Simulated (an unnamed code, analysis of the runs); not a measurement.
# From contact to tunnelling in a linear Na chain, part 3 of 3

Wanted: the passage from contact to tunnelling in a linear Na chain.

unnamed code; DFT revPBE, plane waves, PAW; relaxation of a chain's period (the session's first sound run).

So far, conductance of the junction (G₀): step 4 (transmission, stretch of the bond -0.2 Å) 0.997; step 5 (stretch of the bond 0.3 Å) 0.991; step 7 (stretch of the bond 0.7 Å) 0.946; step 8 (stretch of the bond 1.2 Å) 0.827.

## (9) Transmission between the leads, stretch of the bond 1.8 Å

Level of this step: DFT revPBE, plane waves, PAW; transmission of a junction in a chain (unnamed code).

The bond is now opened by 1.8 Å, the other bonds kept.

The cell differs from the one that the last finished run ended in (c 42.430 → 43.030 Å).

input.yaml

```yaml
crystal:
  lattice:
    - [7.5, 0.0, 0.0]
    - [0.0, 7.5, 0.0]
    - [0.0, 0.0, 43.0299294594]
  atoms:
    - { symbol: Na, position: [0.5, 0.5, 0.0] }
    - { symbol: Na, position: [0.5, 0.5, 0.079847388] }
    - { symbol: Na, position: [0.5, 0.5, 0.159694775] }
    - { symbol: Na, position: [0.5, 0.5, 0.239542163] }
    - { symbol: Na, position: [0.5, 0.5, 0.31938955] }
    - { symbol: Na, position: [0.5, 0.5, 0.399236938] }
    - { symbol: Na, position: [0.5, 0.5, 0.520915675] }
    - { symbol: Na, position: [0.5, 0.5, 0.600763062] }
    - { symbol: Na, position: [0.5, 0.5, 0.68061045] }
    - { symbol: Na, position: [0.5, 0.5, 0.760457837] }
    - { symbol: Na, position: [0.5, 0.5, 0.840305225] }
    - { symbol: Na, position: [0.5, 0.5, 0.920152612] }
kpoints:
  mp_grid: { grid: [1, 1, 3] }
scf:
  occupations: { method: fermi_dirac, width: 0.05 }
hamiltonian:
  xc: revpbe
output:
  transmission:
    e_range: [-2, 2]
    de: 0.035
    kmesh: [1, 1]
    reduced_basis: true
    leads: [[11, 0]]
  dos: { projected: true, e_range: [-4, 3] }
  write_potential: true
  write_density: true
  volumetric_format: npy
  elf: true
```

Launch:

```sh
> dft run input.yaml --threads 4 --pin off --max-ram 8192MiB --backend cpu --events-out ev --progress --plain --runs-dir out
```

Numbers of over 12 decimals in the logs are rounded to 6 here.

The log of the run:

```text
[...]
Crystal: 12 atoms, lattice volume = 2420.434 Å³
Basis set: ecut = 420 eV, 47311 PW (Γ)
Bands: 66, of which v1, the nominal top of the filled ones, is band 54 counted from 1 (53 counted from 0)
Symmetry: 16 space group operations
[...]
k-points: 2 of 3
[...]
basis      : 497 plane waves across, 54 finite elements along
  points     : 1, standing for a mesh of 1 x 1
[...]
filled         : 1.6 meV over the level at which it is neutral
    channels       : 1.000000e0 a spin
[...]
junction   : crystal 0 to crystal 0, -1.72 to 37.88 Å
    transmission   : 6.133133e-1 a spin
[...]
conductance    : 8.3817e13 S/m² at 300 K (8.3776e13 on every other energy)
[...]
resistance     : 4.6710e-3 Ω µm² beyond half of each lead's own
[key lines of the parts left out:]
SCF converged after 8 iterations
Free energy (F): -17855.306234 eV
Fermi energy:    -2.161810 eV
```

The job ended after 29 s (4 threads of Arm Neoverse V1, shared host; peak memory 2 GiB; 1.8 min of CPU time).

The conductance is 0.608 G₀, with 1 channel a spin open in the lead. The conductance is 0.74 times that of the last run that gave one. The lead's Hamiltonian steps by 3.3 meV, which the program lets pass, though it counts in the error estimate.

## (10) Conductance and thermopower from T(E)

This step: Landauer integrals over the computed T(E), interpolated linearly between its energies (analysis of the runs above).

Numbers from this step:

```yaml
conductance_at_300_k_interpolated_from_t_e: 0.6080 G₀
thermopower_at_300_k: -0.8749 μV/K
lorenz_number_over_l0: 0.9755
```

T(E) held rigid; rough near sharp steps of T(E). The conductance at 300 K by shift of the leads' level:

```tsv
shift of the leads' level (eV)	conductance at 300 K (G₀)
-0.85	0.00455
-0.75	0.0585
-0.70	0.105
-0.60	0.198
-0.50	0.285
-0.40	0.356
-0.35	0.389
-0.25	0.463
-0.15	0.545
-0.05	0.599
0.00	0.608
0.10	0.597
0.20	0.573
0.25	0.566
0.35	0.569
0.45	0.595
0.55	0.636
0.60	0.658
0.70	0.702
0.80	0.741
0.85	0.759
0.95	0.794
1.05	0.830
1.15	0.867
1.20	0.886
1.30	0.923
1.40	0.954
1.50	0.979
1.55	0.988
1.65	0.997
```

T(E) held rigid; rough near sharp steps of T(E). Table of thermopower at 300 K by shift of the leads' level:

shift of the leads' level (eV), thermopower at 300 K (μV/K) and a bar from the least value:
```
    -0.85       -317 
    -0.75       -105 ####################
    -0.60        -34 ###########################
    -0.50        -21 ############################
    -0.35        -13 #############################
    -0.25        -13 #############################
    -0.15        -10 #############################
     0.00         -1 ##############################
     0.10          3 ##############################
     0.20          2 ##############################
     0.35         -2 ##############################
     0.45         -4 #############################
     0.60         -5 #############################
     0.70         -4 #############################
     0.80         -4 #############################
     0.95         -3 #############################
     1.05         -3 #############################
     1.15         -3 #############################
     1.30         -3 #############################
     1.40         -2 ##############################
     1.55         -1 ##############################
     1.65          0 ##############################
```

The two levels move by half the bias each and T(E) is held rigid. Table of current from the zero-bias T(E) by bias:

```tsv
bias (V)	current from the zero-bias T(E) (μA)
0.000	0
0.100	4.70
0.200	9.31
0.300	13.8
0.400	18.1
0.500	22.1
0.600	26.0
0.700	29.8
0.800	33.5
0.900	37.1
1.000	40.6
1.100	44.0
1.200	47.4
1.300	50.7
1.400	53.8
1.500	56.9
1.600	59.9
1.700	62.8
1.800	65.8
1.900	68.9
2.000	72.0
```

The thermopower is -0.875 μV/K. The Lorenz ratio is 0.98, where the Wiedemann-Franz law gives 1. Moving the level by up to 0.1 eV either way gives -6.9 to 2.6 μV/K.

## (11) The open system, stretch of the bond 2.5 Å

This step: DFT revPBE, plane waves, PAW; transmission of a junction in a chain (unnamed code).

The bond is now opened by 2.5 Å, the other bonds kept.

The cell differs from the one that the last finished run ended in (c 43.030 → 43.730 Å).

input.yaml

```yaml
crystal:
  lattice:
    - [7.5, 0.0, 0.0]
    - [0.0, 7.5, 0.0]
    - [0.0, 0.0, 43.7299294594]
  atoms:
    - { symbol: Na, position: [0.5, 0.5, 0.0] }
    - { symbol: Na, position: [0.5, 0.5, 0.078569243] }
    - { symbol: Na, position: [0.5, 0.5, 0.157138486] }
    - { symbol: Na, position: [0.5, 0.5, 0.235707729] }
    - { symbol: Na, position: [0.5, 0.5, 0.314276972] }
    - { symbol: Na, position: [0.5, 0.5, 0.392846215] }
    - { symbol: Na, position: [0.5, 0.5, 0.528584542] }
    - { symbol: Na, position: [0.5, 0.5, 0.607153785] }
    - { symbol: Na, position: [0.5, 0.5, 0.685723028] }
    - { symbol: Na, position: [0.5, 0.5, 0.764292271] }
    - { symbol: Na, position: [0.5, 0.5, 0.842861514] }
    - { symbol: Na, position: [0.5, 0.5, 0.921430757] }
kpoints:
  mp_grid: { grid: [1, 1, 3] }
scf:
  occupations: { method: fermi_dirac, width: 0.05 }
hamiltonian:
  xc: revpbe
output:
  transmission:
    e_range: [-2, 2]
    de: 0.035
    kmesh: [1, 1]
    reduced_basis: true
    leads: [[11, 0]]
  dos: { projected: true, e_range: [-4, 3] }
  write_potential: true
  write_density: true
  volumetric_format: npy
```

The log of the run:

```text
[...]
Crystal: 12 atoms, lattice volume = 2459.809 Å³
Basis set: ecut = 420 eV, 48163 PW (Γ)
Bands: 66, of which v1, the nominal top of the filled ones, is band 54 counted from 1 (53 counted from 0)
Symmetry: 16 space group operations
[...]
k-points: 2 of 3
[...]
basis      : 497 plane waves across, 55 finite elements along
  points     : 1, standing for a mesh of 1 x 1
[...]
filled         : 2.5 meV over the level at which it is neutral
    channels       : 1.000000e0 a spin
[...]
junction   : crystal 0 to crystal 0, -1.72 to 38.58 Å
    transmission   : 3.320813e-1 a spin
[...]
conductance    : 4.5134e13 S/m² at 300 K (4.5095e13 on every other energy)
[...]
resistance     : 1.4896e-2 Ω µm² beyond half of each lead's own
[key lines of the parts left out:]
SCF converged after 10 iterations
Free energy (F): -17855.262351 eV
Fermi energy:    -2.161144 eV
```

The job ended after 30 s (4 threads; peak memory 2 GiB).

The transmission, one spin by energy, zero at the Fermi level:

```tsv
energy (eV)	transmission, one spin
-2.000	0
-1.790	0
-1.615	0
-1.405	0
-1.195	0
-0.985	0
-0.810	0
-0.600	0.0705
-0.390	0.151
-0.215	0.232
-0.005	0.332
0.205	0.295
0.415	0.308
0.590	0.378
0.800	0.477
1.010	0.578
1.185	0.685
1.395	0.827
1.605	0.950
1.745	0.999
1.815	0.988
```

The conductance is 0.328 G₀, with 1 channel a spin open in the lead. The conductance is 0.54 times that of the last run that gave one. The lead's Hamiltonian steps by 4.0 meV, which the program lets pass, though it counts in the error estimate.

## (12) The open system, stretch of the bond 3.3 Å

The bond is now opened by 3.3 Å, the other bonds kept.

The cell differs from the one that the last finished run ended in (c 43.730 → 44.530 Å).

input.yaml, the sections that differ from step 11:

```yaml
crystal:
  lattice:
    - [7.5, 0.0, 0.0]
    - [0.0, 7.5, 0.0]
    - [0.0, 0.0, 44.5299294594]
  atoms:
    - { symbol: Na, position: [0.5, 0.5, 0.0] }
    - { symbol: Na, position: [0.5, 0.5, 0.077157712] }
    - { symbol: Na, position: [0.5, 0.5, 0.154315423] }
    - { symbol: Na, position: [0.5, 0.5, 0.231473135] }
    - { symbol: Na, position: [0.5, 0.5, 0.308630846] }
    - { symbol: Na, position: [0.5, 0.5, 0.385788558] }
    - { symbol: Na, position: [0.5, 0.5, 0.53705373] }
    - { symbol: Na, position: [0.5, 0.5, 0.614211442] }
    - { symbol: Na, position: [0.5, 0.5, 0.691369154] }
    - { symbol: Na, position: [0.5, 0.5, 0.768526865] }
    - { symbol: Na, position: [0.5, 0.5, 0.845684577] }
    - { symbol: Na, position: [0.5, 0.5, 0.922842288] }
# kpoints, scf, hamiltonian, output: as in step 11
```

The log of the run:

```text
[...]
Crystal: 12 atoms, lattice volume = 2504.809 Å³
Basis set: ecut = 420 eV, 49013 PW (Γ)
Bands: 66, of which v1, the nominal top of the filled ones, is band 54 counted from 1 (53 counted from 0)
Symmetry: 16 space group operations
[...]
k-points: 2 of 3
[...]
basis      : 497 plane waves across, 56 finite elements along
  points     : 1, standing for a mesh of 1 x 1
[...]
filled         : 3.1 meV over the level at which it is neutral
    channels       : 1.000000e0 a spin
[...]
junction   : crystal 0 to crystal 0, -1.72 to 39.38 Å
    transmission   : 1.190428e-1 a spin
[...]
conductance    : 1.6123e13 S/m² at 300 K (1.6105e13 on every other energy)
[...]
resistance     : 5.4763e-2 Ω µm² beyond half of each lead's own
[key lines of the parts left out:]
SCF converged after 9 iterations
Free energy (F): -17855.243340 eV
Fermi energy:    -2.161737 eV
```

Run time: 28 s. Hardware: 4 threads; peak memory 2.1 GiB; 1.7 min of CPU time.

Table of transmission, one spin by energy, zero at the Fermi level:

energy (eV), transmission, one spin and a bar:
```
   -2.000      0.000 
   -1.895      0.000 
   -1.790      0.000 
   -1.685      0.000 
   -1.615      0.000 
   -1.510      0.000 
   -1.405      0.000 
   -1.300      0.000 
   -1.195      0.000 
   -1.090      0.000 
   -0.985      0.000 
   -0.915      0.000 
   -0.810      0.000 
   -0.705      0.008 
   -0.600      0.019 #
   -0.495      0.032 #
   -0.390      0.044 #
   -0.285      0.059 ##
   -0.215      0.074 ##
   -0.110      0.103 ###
   -0.005      0.119 ####
    0.100      0.114 ###
    0.205      0.104 ###
    0.310      0.104 ###
    0.415      0.114 ###
    0.485      0.126 ####
    0.590      0.152 #####
    0.695      0.182 #####
    0.800      0.215 ######
    0.905      0.251 ########
    1.010      0.294 #########
    1.115      0.349 ##########
    1.185      0.394 ############
    1.290      0.472 ##############
    1.395      0.562 #################
    1.500      0.662 ####################
    1.605      0.770 #######################
    1.710      0.885 ###########################
    1.815      0.984 ##############################
    1.850      0.999 ##############################
    1.885      0.990 ##############################
```

The conductance is 0.117 G₀, with 1 channel a spin open in the lead. The conductance is 0.36 times that of the last run that gave one. The lead's Hamiltonian steps by 4.5 meV, which the program lets pass, though it counts in the error estimate.

## (13) Transmission, stretch of the bond 4.2 Å

The bond is now opened by 4.2 Å, the other bonds kept.

The cell differs from the one that the last finished run ended in (c 44.530 → 45.430 Å).

input.yaml, the sections that differ from step 12:

```yaml
crystal:
  lattice:
    - [7.5, 0.0, 0.0]
    - [0.0, 7.5, 0.0]
    - [0.0, 0.0, 45.4299294594]
  atoms:
    - { symbol: Na, position: [0.5, 0.5, 0.0] }
    - { symbol: Na, position: [0.5, 0.5, 0.075629161] }
    - { symbol: Na, position: [0.5, 0.5, 0.151258322] }
    - { symbol: Na, position: [0.5, 0.5, 0.226887483] }
    - { symbol: Na, position: [0.5, 0.5, 0.302516644] }
    - { symbol: Na, position: [0.5, 0.5, 0.378145806] }
    - { symbol: Na, position: [0.5, 0.5, 0.546225033] }
    - { symbol: Na, position: [0.5, 0.5, 0.621854194] }
    - { symbol: Na, position: [0.5, 0.5, 0.697483356] }
    - { symbol: Na, position: [0.5, 0.5, 0.773112517] }
    - { symbol: Na, position: [0.5, 0.5, 0.848741678] }
    - { symbol: Na, position: [0.5, 0.5, 0.924370839] }
# kpoints, scf, hamiltonian, output: as in step 12
```

The log of the run:

```text
[...]
Crystal: 12 atoms, lattice volume = 2555.434 Å³
Basis set: ecut = 420 eV, 50015 PW (Γ)
Bands: 66, of which v1, the nominal top of the filled ones, is band 54 counted from 1 (53 counted from 0)
Symmetry: 16 space group operations
[...]
k-points: 2 of 3
[...]
basis      : 497 plane waves across, 57 finite elements along
  points     : 1, standing for a mesh of 1 x 1
[...]
filled         : 3.4 meV over the level at which it is neutral
    channels       : 1.000000e0 a spin
[...]
junction   : crystal 0 to crystal 0, -1.72 to 40.28 Å
    transmission   : 3.367773e-2 a spin
[...]
conductance    : 4.5620e12 S/m² at 300 K (4.5573e12 on every other energy)
[...]
resistance     : 2.1194e-1 Ω µm² beyond half of each lead's own
[key lines of the parts left out:]
SCF converged after 9 iterations
Free energy (F): -17855.238271 eV
Fermi energy:    -2.167377 eV
```

Run time: 26 s. Hardware: 4 threads; peak memory 2.1 GiB; 95 s of CPU time.

Table of transmission, one spin by energy, zero at the Fermi level:

energy (eV), transmission, one spin and a bar:
```
   -2.000      0.000 
   -1.895      0.000 
   -1.790      0.000 
   -1.685      0.000 
   -1.615      0.000 
   -1.510      0.000 
   -1.405      0.000 
   -1.300      0.000 
   -1.195      0.000 
   -1.090      0.000 
   -0.985      0.000 
   -0.915      0.000 
   -0.810      0.000 
   -0.705      0.002 
   -0.600      0.004 
   -0.495      0.007 
   -0.390      0.011 
   -0.285      0.015 
   -0.215      0.019 #
   -0.110      0.028 #
   -0.005      0.034 #
    0.100      0.033 #
    0.205      0.031 #
    0.310      0.032 #
    0.415      0.036 #
    0.485      0.041 #
    0.590      0.052 ##
    0.695      0.066 ##
    0.800      0.083 ###
    0.905      0.103 ###
    1.010      0.128 ####
    1.115      0.164 #####
    1.185      0.195 ######
    1.290      0.255 ########
    1.395      0.333 ##########
    1.500      0.432 #############
    1.605      0.557 #################
    1.710      0.715 ######################
    1.815      0.898 ###########################
    1.885      0.993 ##############################
    1.920      0.993 ##############################
```

The conductance is 0.0331 G₀, with 1 channel a spin open in the lead. The conductance is 0.28 times that of the last run that gave one. The lead's Hamiltonian steps by 4.7 meV, which the program lets pass, though it counts in the error estimate.

## (14) Comparing the runs

Times are for 4 threads of Arm Neoverse V1, shared host. The series side by side:

```tsv
no.	stretch of the bond (Å)	conductance at 300 K (G₀)	time	memory (GiB)
1	-0.2	0.9969	25 s	1.9
2	0.3	0.9912	23 s	1.9
3	0.7	0.9458	29 s	2.0
4	1.2	0.8273	24 s	2.0
5	1.8	0.6085	29 s	2.0
6	2.5	0.3277	30 s	2.0
7	3.3	0.1171	28 s	2.1
8	4.2	0.03312	26 s	2.1
```

The runs together. The transmission by energy, zero at the Fermi level:

```tsv
energy (eV)	-0.2	0.3	1.2	1.8	3.3	4.2
-2.000	0	0	0	0	0	0
-1.790	0	0	0	0	0	0
-1.615	0	0	0	0	0	0
-1.405	0	0	0	0	0	0
-1.195	0	0	0	0	0	0
-0.985	0	0	0	0	0	0
-0.810	0	0	0	0	2.4e-5	9.4e-6
-0.600	0.977	0.942	0.429	0.197	0.0189	0.00423
-0.390	0.990	0.975	0.634	0.363	0.0441	0.0106
-0.215	0.995	0.985	0.749	0.492	0.0743	0.0192
-0.005	0.997	0.991	0.830	0.613	0.119	0.0337
0.205	0.997	0.990	0.804	0.570	0.104	0.0309
0.415	0.997	0.990	0.810	0.581	0.114	0.0362
0.590	0.998	0.993	0.853	0.654	0.152	0.0523
0.800	0.999	0.996	0.900	0.741	0.215	0.0828
1.010	0.999	0.998	0.934	0.815	0.294	0.128
1.185	1.000	0.999	0.962	0.881	0.394	0.195
1.395	1	1.000	0.990	0.954	0.562	0.333
1.465	1.000	1.000	0.996	0.972	0.628	0.396
1.570	1.000	1.000	1.000	0.993	0.733	0.512
1.605	1.000	1.000	1.000	0.997	0.770	0.557
1.675	0.999	0.999	0.996	1.000	0.846	0.658
1.815	0.997	0.994	0.954	0.954	0.984	0.898
```

## (15) The trend

This step: exponential fit of the tunnelling conductance (analysis of the runs above).

A straight line through the logarithm tests for exponential decay.

Table of conductance of the junction by stretch of one bond:

```tsv
stretch of one bond (Å)	conductance of the junction (G₀)
1.800	0.608
2.500	0.328
3.300	0.117
4.200	0.0331
```

Least-squares line through the logarithm of the conductance of the junction (ln values against stretch of one bond). The fit:

```tsv
slope	intercept	r.m.s. residual	points
-1.226	1.827	0.1017	4
```

By hand, from the two widest gaps: β = ln(0.117 / 0.0331) / 0.9 Å = 1.40 per Å. With G ∝ exp(−2κd), κ = 0.701 Å⁻¹, and a flat barrier of ħ²κ²/2m = 3.81 eV·Å² × κ² = 1.87 eV would give it.

## (16) What came out

- conductance, bond stretched by -0.2 Å: 0.997 G₀
- conductance, bond stretched by 0.3 Å: 0.991 G₀
- conductance, bond stretched by 0.7 Å: 0.946 G₀
- conductance, bond stretched by 1.2 Å: 0.827 G₀
- conductance, bond stretched by 1.8 Å: 0.608 G₀
- conductance, bond stretched by 2.5 Å: 0.328 G₀
- conductance, bond stretched by 3.3 Å: 0.117 G₀
- conductance, bond stretched by 4.2 Å: 0.0331 G₀
- mean slope of −ln G over the 4 widest gaps: 1.23 per Å, one decade in 1.88 Å

**Reading.** The conductance falls from 0.997 G₀ to 0.0331 G₀ as the bond goes from -0.2 to 4.2 Å of stretch. The fit over the 4 widest gaps begins near contact or bends, so its slope of 1.23 per Å is a mean and no vacuum decay constant. The other bonds were kept at the relaxed length, so the jump to contact of a real chain is absent. Transport is coherent and elastic here: the atoms are frozen, so scattering by vibrations plays no part. The lead's cell of one atom keeps the chain straight and evenly spaced; a zigzag or dimerised form may lie lower.

[Logs are printed without paths, hosts, clocks, repeated set-up lines and the standing remarks that a program may print on its own settings, such as how far it seeks lower states.]

[Hosts, paths, dates, database ids (printed as entryN), source tags and the programs' standing remarks are cut or masked in the printed files.]
